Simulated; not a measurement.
# 2H-MoSSe bilayer (2H stacking) in a perpendicular field, part 4 of 4

Aim: how the 2H-MoSSe bilayer (2H stacking) screens a field along its normal, and what the field does to its bands. A positive field points along +c.

Plane-wave DFT, PBE-D3(BJ), built-in PAW (set soft_1); PAW set soft_1 (the session's first sound run).

So far. Step 17 (Same geometry, cutoff 420 eV, functional PBE (run 2)): The dipole is -0.123 e·Å. Step 18 (Response at this level): The induced dipole is that of a conductor 10.82 Å thick.

**19. Same geometry, cutoff 500 eV, functional r2SCAN**

This step: plane-wave DFT, r2SCAN, built-in PAW (set soft_1); PAW set soft_1.

The geometry is kept and the functional is r2SCAN; other changes against the main runs: SCF threshold 1.0e-10 → 1.0e-09 eV, cutoff 420 → 500, k-mesh 18×18×1 → 6×6×1 and no dispersion term, which doesn't act on the electrons.

input.yaml

```yaml
crystal:
  lattice:
    - [3.2141734825, 0.0, 0.0]
    - [-1.6070867413, 2.783555888, 0.0]
    - [0.0, 0.0, 27.4576133397]
  atoms:
    - { symbol: Se, position: [0.3333333333, 0.6666666667, 0.3277779423] }
    - { symbol: Mo, position: [0.0, 0.0, 0.3900356827] }
    - { symbol: S, position: [0.3333333333, 0.6666666667, 0.445861572] }
    - { symbol: Se, position: [0.0, 0.0, 0.5541143924] }
    - { symbol: Mo, position: [0.3333333333, 0.6666666667, 0.6163523216] }
    - { symbol: S, position: [0.0, 0.0, 0.6722220577] }
kpoints:
  mp_grid: { grid: [6, 6, 1] }
hamiltonian:
  xc: r2scan
  pseudopotentials: { kind: paw, paw: { folder: soft_1 } }
scf:
  occupations: { method: fermi_dirac, width: 0.05 }
  convergence: { dr2_threshold: 1.0e-09 }
efield:
  axis: 3
  dipole_correction: true
  ramp_position: 0.9545
  ramp_width: 0.0856
  amplitude: 0.1
output:
  write_potential: true
  write_density: true
  volumetric_format: npy
```

The run is started by

```
$ dft run input.yaml --threads 4 --pin off --max-ram 6144MiB --backend cpu --events-out ev --progress --plain --runs-dir out
```

Numbers of over 12 decimals in the logs are rounded to 6 here.

Log:

```text
[...]
Crystal: 6 atoms, lattice volume = 245.659 Å³
Basis set: ecut = 500 eV, 6215 PW (Γ), exchange–correlation on 96×96×864 points (64 copies of the dense FFT grid, shifted against one another)
Bands: 44, of which v1, the nominal top of the filled ones, is band 36 counted from 1 (35 counted from 0)
Symmetry: 6 space group operations
[...]
k-points: 7 of 36 (time reversal used)
[...]
k-point 0: bands = [... 32 lower, 1.0523, 1.0523, 1.7666, 2.4398, 4.5798, 4.5798, 4.8962, 4.8962, ... 4 higher]
  k-point 1: bands = [... 32 lower, 0.6659, 0.9346, 1.5101, 1.9962, 3.8826, 4.3696, 4.3885, 4.8225, ... 4 higher]
  k-point 2: bands = [... 32 lower, 0.4040, 0.6801, 1.1407, 1.3276, 3.7692, 3.8566, 4.5518, 4.5984, ... 4 higher]
  k-point 6: bands = [... 32 lower, -0.5369, -0.0033, 1.5309, 2.2646, 3.3211, 4.0592, 4.4142, 5.1048, ... 4 higher]
[key lines of the parts left out:]
SCF converged after 15 iterations
Free energy (F): -22708.169602 eV
Fermi energy:    2.845208 eV
Dipole field:    D = -0.012269 V/Å  (p = -0.016657 e·Å, saw-weighted, corrected)
```

The job ended after 8 s (4 threads of Arm Neoverse V2, shared host; peak memory 0.97 GiB; 30 s of CPU time).

The dipole is -0.0167 e·Å.

**20. Same geometry, cutoff 500 eV, functional r2SCAN (run 2)**

The same run in the opposite field.

Edit input.yaml of step 19 so:

```diff
@@ -25,3 +25,3 @@
   ramp_width: 0.0856
-  amplitude: 0.1
+  amplitude: -0.1
 output:
```

Log:

```text
[...]
Crystal: 6 atoms, lattice volume = 245.659 Å³
Basis set: ecut = 500 eV, 6215 PW (Γ), exchange–correlation on 96×96×864 points (64 copies of the dense FFT grid, shifted against one another)
Bands: 44, of which v1, the nominal top of the filled ones, is band 36 counted from 1 (35 counted from 0)
Symmetry: 6 space group operations
[...]
k-points: 7 of 36 (time reversal used)
[...]
k-point 0: bands = [... 32 lower, 0.9699, 0.9699, 1.7570, 2.3921, 4.6554, 4.6554, 4.9868, 4.9868, ... 4 higher]
  k-point 1: bands = [... 32 lower, 0.5870, 0.9180, 1.5263, 1.9047, 3.9757, 4.4212, 4.4498, 4.7820, ... 4 higher]
  k-point 2: bands = [... 32 lower, 0.4896, 0.7145, 1.0600, 1.2367, 3.8501, 3.9389, 4.5013, 4.5167, ... 4 higher]
  k-point 6: bands = [... 32 lower, -0.5276, -0.0856, 1.6143, 2.1840, 3.4047, 3.9767, 4.4748, 5.1902, ... 4 higher]
[key lines of the parts left out:]
SCF converged after 17 iterations
Free energy (F): -22708.183512 eV
Fermi energy:    2.859862 eV
Dipole field:    D = -0.090179 V/Å  (p = -0.122426 e·Å, saw-weighted, corrected)
```

Elapsed: 8.9 s, on 4 threads; peak memory 0.98 GiB.

The dipole is -0.122 e·Å.

**21. Response at this level**

This step: plane-wave DFT, r2SCAN, built-in PAW (set soft_1); response to a field along the normal, atoms held; PAW set soft_1.

The induced dipole is that of a conductor 10.70 Å thick.

**22. Same geometry, cutoff 420 eV, functional HSE06**

This step: plane-wave DFT, HSE06, built-in PAW (set soft_1); PAW set soft_1.

The geometry is kept and the functional is HSE06; other changes against the main runs: SCF threshold 1.0e-10 → 1.0e-09 eV, k-mesh 18×18×1 → 6×6×1 and no dispersion term, which doesn't act on the electrons.

Edit input.yaml of step 20 so:

```diff
@@ -15,3 +15,3 @@
 hamiltonian:
-  xc: r2scan
+  xc: hse06
   pseudopotentials: { kind: paw, paw: { folder: soft_1 } }
@@ -25,3 +25,3 @@
   ramp_width: 0.0856
-  amplitude: -0.1
+  amplitude: 0.1
 output:
```

Log:

```text
[...]
Crystal: 6 atoms, lattice volume = 245.659 Å³
Basis set: ecut = 420 eV, 4867 PW (Γ)
Bands: 44, of which v1, the nominal top of the filled ones, is band 36 counted from 1 (35 counted from 0)
Symmetry: 6 space group operations
[...]
k-points: 7 of 36 (time reversal used)
[...]
k-point 1: bands = [... 32 lower, 0.3611, 0.5981, 1.1956, 1.7175, 4.0848, 4.6371, 4.6423, 5.1212]
  k-point 2: bands = [... 32 lower, 0.0457, 0.2989, 0.8503, 0.9924, 3.9711, 4.0876, 4.8173, 4.8976]
  k-point 6: bands = [... 32 lower, -0.9879, -0.4139, 1.2886, 2.0917, 3.4511, 4.2576, 4.6869, 5.4248]
  guard bands above this table: 4 of the run's 44 bands. The solve was not asked for them (output.publish_guard_bands: true or output.eigenvalues: true publishes all)
[key lines of the parts left out:]
Free energy (F): -22666.952405 eV
Fermi energy:    2.803227 eV
Dipole field:    D = -0.016076 V/Å  (p = -0.021825 e·Å, saw-weighted, corrected)
```

Elapsed: 38 s, on 4 threads; peak memory 3.2 GiB.

The dipole is -0.0218 e·Å.

**23. Same geometry, cutoff 420 eV, functional HSE06 (run 2)**

The same run in the opposite field.

Edit input.yaml of step 22 so:

```diff
@@ -25,3 +25,3 @@
   ramp_width: 0.0856
-  amplitude: 0.1
+  amplitude: -0.1
 output:
```

Log:

```text
[...]
Crystal: 6 atoms, lattice volume = 245.659 Å³
Basis set: ecut = 420 eV, 4867 PW (Γ)
Bands: 44, of which v1, the nominal top of the filled ones, is band 36 counted from 1 (35 counted from 0)
Symmetry: 6 space group operations
[...]
k-points: 7 of 36 (time reversal used)
[...]
--- Band table (eV; the first three rows and the last of 7) ---
  k-point 0: bands = [... 32 lower, 0.7162, 0.7162, 1.4585, 2.1544, 4.9556, 4.9556, 5.3122, 5.3122]
  k-point 1: bands = [... 32 lower, 0.2765, 0.5830, 1.2083, 1.6224, 4.1866, 4.6777, 4.7235, 5.0780]
  k-point 2: bands = [... 32 lower, 0.1373, 0.3302, 0.7645, 0.8966, 4.0594, 4.1760, 4.7664, 4.8108]
  k-point 6: bands = [... 32 lower, -0.9800, -0.4998, 1.3782, 2.0061, 3.5410, 4.1697, 4.7521, 5.5163]
[...]
[key lines of the parts left out:]
Free energy (F): -22666.967288 eV
Fermi energy:    2.818538 eV
Dipole field:    D = -0.093532 V/Å  (p = -0.126979 e·Å, saw-weighted, corrected)
```

The job ended after 37 s (4 threads; peak memory 3.2 GiB).

The dipole is -0.127 e·Å.

**24. Side by side**

Times are for 4 threads of Arm Neoverse V2, shared host. The series side by side:

| no. | functional | field | dipole along the normal (e·Å) | time | memory (GiB) |
| --- | --- | --- | --- | --- | --- |
| 1 | lda | 0.1 V/Å | -0.01181 | 3.3 s | 0.53 |
| 2 | lda | -0.1 V/Å | -0.1191 | 3.2 s | 0.53 |
| 3 | pbe | 0.1 V/Å | -0.01565 | 3.4 s | 0.55 |
| 4 | pbe | -0.1 V/Å | -0.1226 | 3.5 s | 0.54 |
| 5 | r2scan | 0.1 V/Å | -0.01666 | 8 s | 0.97 |
| 6 | r2scan | -0.1 V/Å | -0.1224 | 8.9 s | 0.98 |
| 7 | hse06 | 0.1 V/Å | -0.02182 | 38 s | 3.2 |
| 8 | hse06 | -0.1 V/Å | -0.1270 | 37 s | 3.2 |

**25. Response at this level**

This step: plane-wave DFT, HSE06, built-in PAW (set soft_1); response to a field along the normal, atoms held; PAW set soft_1.

The induced dipole is that of a conductor 10.63 Å thick.

**26. A changed input**

This step: plane-wave DFT, PBE-D3(BJ), built-in PAW (set soft_1).

An input spoilt on purpose, to show how the run answers: it repeats the earlier run at 0.03 V/Å with crystal.atoms[5].position from [0.0, -0.0, 0.6722220577] to [0.0311122, 0.0, 0.55411439], and scf.max_iter set to 80.

input.yaml

```yaml
crystal:
  lattice:
    - [3.2141734825, 0.0, 0.0]
    - [-1.6070867413, 2.783555888, 0.0]
    - [0.0, 0.0, 27.4576133397]
  atoms:
    - { symbol: Se, position: [0.3333333333, 0.6666666667, 0.3277779423] }
    - { symbol: Mo, position: [0.0, 0.0, 0.3900356827] }
    - { symbol: S, position: [0.3333333333, 0.6666666667, 0.445861572] }
    - { symbol: Se, position: [0.0, 0.0, 0.5541143924] }
    - { symbol: Mo, position: [0.3333333333, 0.6666666667, 0.6163523216] }
    - { symbol: S, position: [0.0311122, 0.0, 0.55411439] }
kpoints:
  mp_grid: { grid: [18, 18, 1] }
  band_path:
    path: [[0, 0, 0], [0.5, 0, 0], [0.33333333, 0.33333333, 0], [0, 0, 0]]
    npoints: 16
hamiltonian:
  xc: pbe
  dispersion: d3bj
  pseudopotentials: { kind: paw, paw: { folder: soft_1 } }
scf:
  occupations: { method: fermi_dirac, width: 0.05 }
  convergence: { dr2_threshold: 1.0e-10 }
  max_iter: 80
efield:
  axis: 3
  dipole_correction: true
  ramp_position: 0.97
  ramp_width: 0.06
  amplitude: 0.03
output:
  write_potential: true
  write_density: true
  volumetric_format: npy
```

Log:

```text
[...]
Crystal: 6 atoms, lattice volume = 245.659 Å³
Basis set: ecut = 420 eV, 4867 PW (Γ)
Bands: 44, of which v1, the nominal top of the filled ones, is band 36 counted from 1 (35 counted from 0)
Symmetry: 1 space group operations
[...]
k-points: 164 of 324 (time reversal used)
[...]
SCF iter   1: F=—  HF=-10803.175553 eV  |F-HF|=—  |Δ(HF+E_count)|=         —  Δρ=2.15e-1  dr2=2.06e2  ethr=3.10e-3  p=0.016 e·Å  D=1.18e-2 V/Å  ΔV_dip=-0.32 eV  dr2_dipole=5.14e0  V_vac-E_F(+/−)=6.54/6.10 eV  ⟨swp⟩=16.8  Hψ=53085  notcnv=0  defer=25
[...]
SCF iter  32: F=-10800.191577 eV  HF=-10800.191577 eV  |F-HF|=3.82e-11  |Δ(HF+E_count)|=  6.00e-11  Δρ=9.32e-8  dr2=4.61e-11  ethr=1.00e-12  p=-0.016 e·Å  D=-1.20e-2 V/Å  ΔV_dip=0.33 eV  dr2_dipole=2.39e-12  V_vac-E_F(+/−)=4.59/3.51 eV  ⟨swp⟩=7.6  Hψ=24661  notcnv=0
SCF 1 converged in 32 iterations: F = -10800.191577 eV  dr2 = 4.61e-11
[...]
SCF converged after 32 iterations
Free energy (F): -10800.191577 eV
[...]
Internal energy: -10800.171082 eV  (E = F + TS)
E sigma→0 (E₀):  -10800.181330 eV
Entropy (-TS):   -0.020495 eV (-3.416 meV/atom)
Fermi energy:    3.306030 eV
Dipole field:    D = -0.011954 V/Å  (p = -0.016228 e·Å, saw-weighted, corrected)
Work function:   not extracted (applied field tilts the vacuum); planar V_es + V_field profile in the machine report
[...]
--- Band table (eV; the first three rows and the last of 164) ---
  k-point 0: bands = [... 32 lower, 1.2256, 1.4235, 1.4431, 1.6537, 2.0623, 3.9015, 4.5637, 4.5736, ... 4 higher]
  k-point 1: bands = [... 32 lower, 1.2351, 1.3302, 1.4958, 1.6897, 2.2091, 3.9481, 4.5109, 4.6111, ... 4 higher]
  k-point 2: bands = [... 32 lower, 1.1086, 1.4302, 1.6201, 1.6733, 2.5583, 4.0322, 4.3068, 4.4970, ... 4 higher]
  k-point 163: bands = [... 32 lower, 1.3635, 1.8410, 2.5493, 3.1902, 3.9552, 4.1718, 4.3192, 4.5620, ... 4 higher]
```

Run time: 2.5 min. Hardware: 4 threads; peak memory 1.9 GiB; 9.8 min of CPU time.

| quantity | this run | earlier run | difference |
| --- | --- | --- | --- |
| dipole along the normal (e·Å) | -0.01623 | -0.05340 | 0.037 |

It moves by +0.0372 e·Å.

The fault (atoms that overlap) shows in the results, which are not taken further.

**27. A changed input**

Another changed input: it repeats the earlier run at 0.03 V/Å with scf.occupations.width from 0.05 removed, scf.occupations.method from fermi_dirac to tetrahedron_uncorrected and basis.xc_grid to 3.

Edit input.yaml of step 26 so:

```diff
@@ -11,3 +11,3 @@
     - { symbol: Mo, position: [0.3333333333, 0.6666666667, 0.6163523216] }
-    - { symbol: S, position: [0.0311122, 0.0, 0.55411439] }
+    - { symbol: S, position: [0.0, 0.0, 0.6722220577] }
 kpoints:
@@ -22,5 +22,4 @@
 scf:
-  occupations: { method: fermi_dirac, width: 0.05 }
+  occupations: { method: tetrahedron_uncorrected }
   convergence: { dr2_threshold: 1.0e-10 }
-  max_iter: 80
 efield:
@@ -35 +34,3 @@
   volumetric_format: npy
+basis:
+  xc_grid: 3
```

Log:

```text
[...]
Crystal: 6 atoms, lattice volume = 245.659 Å³
Basis set: ecut = 420 eV, 4867 PW (Γ), exchange–correlation on 72×72×576 points (27 copies of the dense FFT grid, shifted against one another)
Bands: 44, of which v1, the nominal top of the filled ones, is band 36 counted from 1 (35 counted from 0)
Symmetry: 6 space group operations
[...]
k-points: 37 of 324 (time reversal used)
[...]
SCF iter   1: F=—  HF=-22663.802431 eV  |F-HF|=—  |Δ(HF+E_count)|=         —  Δρ=5.36e-2  dr2=1.08e1  ethr=3.10e-3  p=0.018 e·Å  D=1.29e-2 V/Å  ΔV_dip=-0.35 eV  dr2_dipole=1.69e-1  V_vac-E_F(+/−)=5.87/5.46 eV  ⟨swp⟩=10.4  Hψ=7991  notcnv=0
[...]
SCF iter  16: F=-22661.355485 eV  HF=-22661.355485 eV  |F-HF|=9.09e-11  |Δ(HF+E_count)|=   1.91e-9  Δρ=1.79e-7  dr2=9.61e-11  ethr=1.00e-12  p=-0.053 e·Å  D=-3.93e-2 V/Å  ΔV_dip=1.08 eV  dr2_dipole=4.59e-12  V_vac-E_F(+/−)=6.04/4.21 eV  ⟨swp⟩=8.4  Hψ=6502  notcnv=0
SCF 1 converged in 16 iterations: F = -22661.355485 eV  dr2 = 9.61e-11
[...]
SCF converged after 16 iterations
[...]
Free energy (F): -22661.355485 eV
[...]
Internal energy: -22661.355485 eV  (E = F + TS)
E sigma→0 (E₀):  -22661.355485 eV
Fermi energy:    2.579735 eV
Dipole field:    D = -0.039336 V/Å  (p = -0.053403 e·Å, saw-weighted, corrected)
Work function:   not extracted (applied field tilts the vacuum); planar V_es + V_field profile in the machine report
[...]
--- Band table (eV; the first three rows and the last of 37) ---
  k-point 0: bands = [... 32 lower, 1.2832, 1.2832, 1.9514, 2.5797, 4.6235, 4.6235, 4.9791, 4.9791, ... 4 higher]
  k-point 1: bands = [... 32 lower, 1.2175, 1.2691, 1.9774, 2.5262, 4.5563, 4.6727, 4.7861, 4.9397, ... 4 higher]
  k-point 2: bands = [... 32 lower, 1.0561, 1.2368, 1.9550, 2.3655, 4.3017, 4.5074, 4.6498, 4.9833, ... 4 higher]
  k-point 36: bands = [... 32 lower, -0.2153, 0.2893, 1.7485, 2.4133, 3.4393, 4.1062, 4.4344, 5.1310, ... 4 higher]
```

Run time: 20 s. Hardware: 4 threads; peak memory 0.86 GiB; 79 s of CPU time.

This step gave:

| Quantity | Value |
| --- | --- |
| gap on the k-mesh | 0.8539 eV |
| dipole along the normal | -0.05340 e·Å |
| gap along the path | 0.8539 eV |
| smallest direct gap along the path | 1.026 eV |
| gap, the smaller of path and mesh | 0.8539 eV |

The electronic bands at the labelled points (eV, zero at the Fermi level):

| point | band 33 | band 34 | band 35 | band 36 | band 37 | band 38 | band 39 | band 40 |
| --- | --- | --- | --- | --- | --- | --- | --- | --- |
| Γ | -1.30 | -1.30 | -0.63 | 0.00 | 2.04 | 2.04 | 2.40 | 2.40 |
| halfway | -1.68 | -1.54 | -1.39 | -0.84 | 1.11 | 1.55 | 1.77 | 2.23 |
| M | -1.52 | -1.49 | -0.84 | -0.80 | 1.37 | 1.75 | 2.04 | 2.46 |
| halfway | -2.42 | -2.07 | -1.06 | -0.39 | 1.24 | 1.89 | 2.08 | 2.37 |
| K | -2.80 | -2.29 | -0.83 | -0.17 | 0.86 | 1.53 | 1.85 | 2.55 |
| halfway | -1.92 | -1.42 | -1.33 | -0.76 | 0.85 | 1.47 | 1.55 | 2.05 |
| Γ | -1.30 | -1.30 | -0.63 | 0.00 | 2.04 | 2.04 | 2.40 | 2.40 |

| quantity | this run | earlier run | difference |
| --- | --- | --- | --- |
| dipole along the normal (e·Å) | -0.05340 | -0.05340 | -6.7e-6 |
| gap along the path (eV) | 0.8539 | 0.8540 | -7.8e-5 |
| smallest direct gap along the path (eV) | 1.026 | 1.026 | -1.1e-4 |

Nothing in the table moves by 0.01 in its unit (for the dipole 0.5 % and 5e-5 e·Å). The run took 16 SCF cycles against 17.

On this path the gap is indirect, 0.85 eV, with the valence top at Γ and the conduction bottom between K and Γ. The least direct gap is 1.03 eV.

**28. Outcome**

```json
{"gap without field": "0.871 eV", "ionisation energy, upper face": "5.84 eV", "electron affinity, upper face": "4.97 eV", "step between the vacuum levels": "1.40 eV", "equivalent conductor thickness, atoms held": "10.8 Å", "equivalent conductor thickness, atoms relaxed": "10.8 Å", "equivalent conductor thickness, LDA": "10.8 Å", "equivalent conductor thickness, PBE": "10.8 Å", "equivalent conductor thickness, r2SCAN": "10.7 Å", "equivalent conductor thickness, HSE06": "10.6 Å"}
```

**Reading.** The induced dipole equals that of a perfect conductor 10.81 Å thick, while the outer atoms lie 9.46 Å apart; an out-of-plane ε follows only once a thickness t is chosen, by 1 − 1/ε = 10.81 Å / t. The two faces differ: the vacuum level above lies 1.40 eV higher than the one below. The gap goes from 0.87 eV to 1.00 eV at -0.25 V/Å. Across the functionals the thickness runs from 10.63 to 10.85 Å; those runs use a coarser k-mesh, so they are to be compared with each other. With the field reversed the gap is 0.72 eV at 0.25 V/Å. Semilocal functionals give gaps that are too small, and excitons are not included. Spin-orbit coupling is left out, which matters for the bands of elements this heavy.

[Logs are printed without paths, hosts, clocks, repeated set-up lines and the standing remarks that a program may print on its own settings, such as how far it seeks lower states.]

[Hosts, paths, dates, database ids (printed as entryN), source tags and the programs' standing remarks are cut or masked in the printed files.]

[Maps of the electrostatic potential energy from the program leave out the sawtooth potential of an applied field or a dipole correction, so their vacuum need not be flat; planar profiles and work functions include it.]
